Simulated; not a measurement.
# Al(111) / 4 layers Os(0001) / Al(111): conductance against the energy step

Aim: how far does the energy step move the conductance of Al(111) / 4 layers Os(0001) / Al(111), and what does each rung cost?

Method: plane-wave DFT, PBE, PAW files; ballistic transport by layer matching (Landauer), zero bias.

This is a report of a sequence of runs, with most program output left out.

### Step 1. The starting structure

The cell holds 14 atoms: 10 Al and 4 Os. Cell: a = 2.862 Å, b = 2.862 Å, c = 31.254 Å, α = 90.0°, β = 90.0°, γ = 120.0°. It derives from Al and Os. Regions: lead, 10 atoms (10 Al); films, 4 atoms (4 Os). The structure is stacked along c, and the current runs across the ab planes.

### Step 2. Rung 1

This rung of a ladder sets the energy step to 0.038 eV. Energies from -0.27 to 0.27 eV in steps of 0.038 eV cover the slope of the Fermi function at 300 K, so the program can form a conductance.

input.yaml reads:

```yaml
crystal:
  lattice:
    - [2.862347037, 0.0, 0.0]
    - [-1.4311735185, 2.4788652485, 0.0]
    - [0.0, 0.0, 31.2535349828]
  atoms:
    - { symbol: Al, position: [0.0, 0.0, 0.0373893156] }
    - { symbol: Al, position: [0.3333333333, 0.6666666667, 0.1121679469] }
    - { symbol: Al, position: [0.6666666667, 0.3333333333, 0.1869465782] }
    - { symbol: Al, position: [0.0, 0.0, 0.2617252095] }
    - { symbol: Os, position: [0.3333333333, 0.6666666667, 0.3306412361] }
    - { symbol: Os, position: [0.6666666667, 0.3333333333, 0.3936946578] }
    - { symbol: Os, position: [0.3333333333, 0.6666666667, 0.4567480796] }
    - { symbol: Os, position: [0.6666666667, 0.3333333333, 0.5198015013] }
    - { symbol: Al, position: [0.0, 0.0, 0.5887175279] }
    - { symbol: Al, position: [0.3333333333, 0.6666666667, 0.6634961592] }
    - { symbol: Al, position: [0.6666666667, 0.3333333333, 0.7382747905] }
    - { symbol: Al, position: [0.0, 0.0, 0.8130534218] }
    - { symbol: Al, position: [0.3333333333, 0.6666666667, 0.8878320531] }
    - { symbol: Al, position: [0.6666666667, 0.3333333333, 0.9626106844] }
kpoints:
  mp_grid: { grid: [13, 13, 1] }
hamiltonian:
  xc: pbe
scf:
  occupations: { method: fermi_dirac, width: 0.1 }
output:
  transmission:
    leads: [[0, 1]]
    kmesh: [20, 20]
    e_range: [-0.27, 0.27]
    de: 0.038
```

Launch:

```
dft run input.yaml --threads 4 --pin off --max-ram 8192MiB --backend cpu --events-out ev --progress --plain --runs-dir out
```

It took 14 s on 4 threads of Intel Xeon Platinum 8488C (Sapphire Rapids), shared host; peak memory 0.79 GiB.

Numbers from this step:

| Quantity | Value |
| --- | --- |
| free energy | -50912.8923 eV |
| energy at zero smearing | -50912.7694 eV |
| Fermi energy | 12.44 eV |
| cell area | 7.095 Å² |
| step of the lead's potential | 18.8 meV |
| ballistic conductance of the lead | 1.44e15 S/m² |
| estimated errors of the lead's conductance | 0, 6.3, 1.8 % (band edges, k-mesh, distance from neutral) |
| lead conductance per cell | 1.317 G₀ |
| conductance of the junction | 2.22e14 S/m² |
| junction conductance per cell | 0.2031 G₀ |
| estimated errors of the junction's conductance | 0.6, 0, 14.5, 27.2, 4.2 % (energy step, band edges, k-mesh, leads' steps, distance from neutral) |
| area resistance that the stack adds (contact term taken off, spin by spin) | 3.813 fΩ m² |

Per spin. Transmission, zone mean against energy, zero at the Fermi level:

```csv
energy (eV),"transmission, zone mean"
-0.270,0.178
-0.232,0.189
-0.194,0.161
-0.156,0.175
-0.118,0.245
-0.080,0.262
-0.042,0.235
-0.004,0.191
0.034,0.180
0.072,0.189
0.110,0.210
0.148,0.234
0.186,0.210
0.224,0.202
0.262,0.200
```

Per spin. Table of open channels, zone mean, lead by energy, zero at the Fermi level:

```csv
energy (eV),"open channels, zone mean, lead"
-0.270,1.29
-0.232,1.29
-0.194,1.28
-0.156,1.31
-0.118,1.28
-0.080,1.28
-0.042,1.29
-0.004,1.32
0.034,1.32
0.072,1.35
0.110,1.38
0.148,1.40
0.186,1.43
0.224,1.44
0.262,1.44
```

Transmission over k1 and k2. At -0.0040 eV from the Fermi level (the log's summary may quote the solved energy on the other side of it).

Ten even steps from '_' (0.00) to '@' (1.41):
```
==**::____________::**==..____....____..
..::..______________..::..______________
..________________________..____________
____________==++==____________..______..
..__________..====..__________....____..
________==..__..::..__..==______________
..______++==..__....__..==++______..____
..______====::....::....::====______....
==::______......::....::......______::==
@@**..__________....**....__________..**
====::______......::....::......______::
......______====::....::....::====______
..____..______++==..__....__..==++______
________________==..__..::..__..==______
....____....__________..====..__________
__..______..____________==++==__________
..____________..________________________
..______________..::..______________..::
==..____....____..==**::____________::**
@@==....__..__....==@@==....__..__....==
```
Columns: k1 (b1) from -0.5 to 0.45; rows upwards: k2 (b2) from -0.5 to 0.45.

The lead's potential steps by 19 meV from period to period, small in itself. The program estimates the junction's conductance to 14 % from the k-mesh, 4.2 % from the leads' distance from neutral and 27 % from their steps; more lead layers would test the latter.

By hand: 1/G − 1/G_lead = 1/0.2218 − 1/1.438 = 3.81 fΩ m² with G in 10¹⁵ S/m².

### Step 3. Rung 2

This rung of a ladder sets the energy step to 0.026 eV.

Edit input.yaml of step 2 so:

```diff
@@ -31,2 +31,2 @@
     e_range: [-0.27, 0.27]
-    de: 0.038
+    de: 0.026
```

Elapsed: 16 s, on 4 threads; peak memory 0.78 GiB; 57 s of CPU time.

This step gave:

```
estimated errors of the junction's conductance : 0.1, 0, 14.5, 24.6, 4.2 % (energy step, band edges, k-mesh, leads' steps, distance from neutral)
```

Per spin. Table of transmission, zone mean by energy, zero at the Fermi level:

```csv
energy (eV),"transmission, zone mean"
-0.270,0.178
-0.244,0.182
-0.218,0.169
-0.192,0.161
-0.166,0.167
-0.140,0.200
-0.114,0.248
-0.088,0.264
-0.062,0.252
-0.036,0.235
-0.010,0.195
0.016,0.182
0.042,0.181
0.068,0.188
0.094,0.200
0.120,0.218
0.146,0.234
0.172,0.216
0.198,0.207
0.224,0.202
0.250,0.199
```

The conductance of the junction is 2.2e14 S/m², 0.018 % under the 2.2e14 S/m² of the last finished run, within the error estimates, leads' steps apart, of 14 and 14 %. The estimate from the leads' steps, 25 %, is larger still.

### Step 4. Rung 3

This rung of a ladder sets the energy step to 0.013 eV.

Edit input.yaml of step 3 so:

```diff
@@ -31,2 +31,2 @@
     e_range: [-0.27, 0.27]
-    de: 0.026
+    de: 0.013
```

The job ended after 22 s (4 threads; peak memory 0.75 GiB).

Numbers from this step:

| Item | Value |
| --- | --- |
| estimated errors of the junction's conductance | 0, 0, 14.5, 24.6, 4.2 % (energy step, band edges, k-mesh, leads' steps, distance from neutral) |

The conductance of the junction is 2.2e14 S/m², 0.014 % over the 2.2e14 S/m² of the last finished run, within the error estimates, leads' steps apart, of 14 and 14 %. The estimate from the leads' steps, 25 %, is larger still.

### Step 5. Rung 4

This rung of a ladder sets the energy step to 0.0065 eV.

Edit input.yaml of step 4 so:

```diff
@@ -31,2 +31,2 @@
     e_range: [-0.27, 0.27]
-    de: 0.013
+    de: 0.0065
```

The job ended after 38 s (4 threads; peak memory 0.79 GiB; 2.4 min of CPU time).

Numbers from this step:

```yaml
estimated_errors_of_the_junction_s_conductance: 0.1, 0, 14.5, 26.6, 4.2 % (energy step, band edges, k-mesh, leads' steps, distance from neutral)
```

The conductance of the junction is 2.2e14 S/m², 0 % under the 2.2e14 S/m² of the last finished run, within the error estimates, leads' steps apart, of 14 and 14 %. The estimate from the leads' steps, 27 %, is larger still.

### Step 6. All levels side by side

Times are for 4 threads of Intel Xeon Platinum 8488C (Sapphire Rapids), shared host. The series side by side:

```csv
no.,rung (eV),conductance of the junction (S/m²),"area resistance that the stack adds (contact term taken off, spin by spin) (fΩ m²)",time,memory (GiB)
1,0.0065,2.22e14,3.813,38 s,0.79
2,0.013,2.22e14,3.813,22 s,0.75
3,0.026,2.22e14,3.813,16 s,0.78
4,0.038,2.22e14,3.813,14 s,0.79
```

The runs together. The transmission, zone mean by energy, zero at the Fermi level:

```csv
energy (eV),0.0065,0.013,0.026,0.038
-0.270,0.178,0.178,0.178,0.178
-0.251,0.175,0.178,0.181,0.184
-0.237,0.193,0.185,0.179,0.187
-0.225,0.175,0.178,0.172,0.183
-0.205,0.163,0.163,0.165,0.169
-0.185,0.161,0.161,0.162,0.164
-0.160,0.171,0.173,0.175,0.173
-0.140,0.200,0.200,0.200,0.204
-0.120,0.242,0.239,0.236,0.241
-0.095,0.259,0.259,0.260,0.256
-0.088,0.264,0.264,0.264,0.259
-0.075,0.258,0.258,0.258,0.259
-0.056,0.252,0.247,0.248,0.245
-0.029,0.222,0.223,0.225,0.221
-0.010,0.195,0.195,0.195,0.198
0.003,0.187,0.187,0.189,0.189
0.009,0.184,0.185,0.186,0.187
0.029,0.180,0.180,0.182,0.182
0.055,0.184,0.184,0.184,0.185
0.074,0.190,0.190,0.191,0.191
0.094,0.200,0.200,0.200,0.201
0.120,0.218,0.218,0.218,0.216
0.140,0.233,0.232,0.230,0.228
0.146,0.234,0.234,0.234,0.233
0.159,0.226,0.226,0.225,0.227
0.185,0.210,0.210,0.211,0.210
0.204,0.206,0.207,0.206,0.206
0.224,0.202,0.202,0.202,0.202
0.250,0.199,0.199,0.199,0.200
0.270,0.201,-,-,-
```

### Step 7. Outcome

* conductance, energy step 0.038: 0.2218×10¹⁵ S/m²
* conductance, energy step 0.026: 0.2218×10¹⁵ S/m²
* conductance, energy step 0.013: 0.2218×10¹⁵ S/m²
* conductance, energy step 0.0065: 0.2218×10¹⁵ S/m²

Over the ladder the conductance spans 0.018 %. Distance from the last rung (0.0065, 38 s): 0.038: 0.0045 % in 14 s; 0.026: 0.014 % in 16 s; 0.013: 0 % in 22 s. From 0.038 on, every rung lies within 2 % of the last, at 38 % of its time. The area resistance, a difference of two terms and so more sensitive, spans 3.81 to 3.81 fΩ m² over the rungs at advised settings. The last rung is a reference, not a proven limit, and errors from the settings that all rungs share don't show in this ladder. Spin-orbit coupling is left out, which matters for Os. The program's error estimate for the conductance, leads' steps apart, is near 14 %. The program's estimate of the error from the leads' steps alone runs to 27 %, although the steps are small; only longer leads would test it. Os(0001) is stretched by 4.7 % in plane to fit Al(111), at its own atomic volume.

[Logs are printed without paths, hosts, clocks, repeated set-up lines and the standing remarks that a program may print on its own settings, such as how far it seeks lower states.]

[Hosts, paths, dates, database ids (printed as entryN), source tags and the programs' standing remarks are cut or masked in the printed files.]
